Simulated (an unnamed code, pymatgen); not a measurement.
# Powder indexing, worked

The list is the powder pattern of one crystalline phase, taken with neutrons of λ = 1.594 Å. It contains Nb, Zn, Fe and Mg.

Simulated with pymatgen: kinematic powder neutron diffraction, constant wavelength, bound coherent scattering lengths of natural elements, Lorentz factor 1/(sin² θ cos θ), nuclear scattering alone; no thermal factor. In this Laue class inequivalent planes fall at the same angle; a line is named by one strong member, which may differ between radiations. Listed are all lines between 5° and 75°, the first 18.

```csv
2θ (°),I
8.214,34.3
16.470,2.3
33.294,0.6
37.059,1.2
38.023,32.3
40.801,100.0
41.966,30.4
45.114,56.1
50.663,40.9
50.898,5.2
57.210,5.1
60.175,2.0
64.613,5.2
66.793,53.4
67.431,4.1
69.328,1.1
69.911,0.1
72.820,41.5
```

Q: What are the crystal system, the lattice parameters and the possible space groups?

A cell with hexagonal axes accounts for every line: 1/d² = 4(h² + hk + k²)/(3a²) + l²/c². Least squares over the listed lines gives 4/(3a²) = 0.158989 and 1/c² = 0.008075 Å⁻².

| 2θ (°) | 1/d² obs | hkl | 1/d² calc |
| --- | --- | --- | --- |
| 8.214 | 0.00808 | 001 | 0.00807 |
| 16.470 | 0.03230 | 002 | 0.03230 |
| 33.294 | 0.12920 | 004 | 0.12919 |
| 37.059 | 0.15899 | 100 | 0.15899 |
| 38.023 | 0.16706 | 011 | 0.16706 |
| 40.801 | 0.19129 | 012 | 0.19129 |
| 41.966 | 0.20187 | 005 | 0.20187 |
| 45.114 | 0.23166 | 103 | 0.23166 |
| 50.663 | 0.28819 | 104 | 0.28818 |
| 50.898 | 0.29069 | 006 | 0.29069 |
| 57.210 | 0.36086 | 015 | 0.36085 |
| 60.175 | 0.39566 | 007 | 0.39566 |
| 64.613 | 0.44967 | 106 | 0.44968 |
| 66.793 | 0.47697 | 110 | 0.47697 |
| 67.431 | 0.48504 | 111 | 0.48504 |
| 69.328 | 0.50927 | 112 | 0.50926 |
| 69.911 | 0.51678 | 008 | 0.51678 |
| 72.820 | 0.55464 | 017 | 0.55465 |

Cell: a = 2.8959 Å, c = 11.1286 Å; volume 80.8 Å³.

In the true structure no condition holds for general hkl: the lattice is primitive. The space group sets no further condition on zones or rows. Absences alone leave P3, P-3, P312, P321, P3m1, P31m, P-31m, P-3m1, P6, P-6, P6/m, P622, P6mm, P-6m2, P-62m and P6/mmm; intensities must choose among them.

The lines alone don't give the cell's content. In the model, 1 formula unit of MgNb2ZnFe fills the cell, 16.2 Å³ a site, density 6.81 g/cm³.

Structure used (MgNb2ZnFe, P3m1 (no. 156)):

```csv
site,atom,x,y,z
1b,Nb,1/3,2/3,0.8236
1a,Nb,0,0,0.1813
1a,Zn,0,0,0.6172
1c,Fe,2/3,1/3,0.0031
1b,Mg,1/3,2/3,0.4099
```

The structure is made up (other elements in a known structure type) and was relaxed with DFT (PBEsol) in that symmetry; it need not be stable.

Run times and hardware (MgNb2ZnFe), all on 4 threads of Arm Neoverse V2, shared host:

| program | run | level | atoms | k-mesh | cutoff | wall time |
| --- | --- | --- | --- | --- | --- | --- |
| pymatgen | neutron powder pattern | – | – | – | – | 1 s |
| unnamed code | cell relaxation | PBEsol, spin-polarised | 5 | 8×8×4 | 420 eV | 6.1 min |

[Logs are printed without paths, hosts, clocks, repeated set-up lines and the standing remarks that a program may print on its own settings, such as how far it seeks lower states.]

[A formula made up here can match a known compound.]
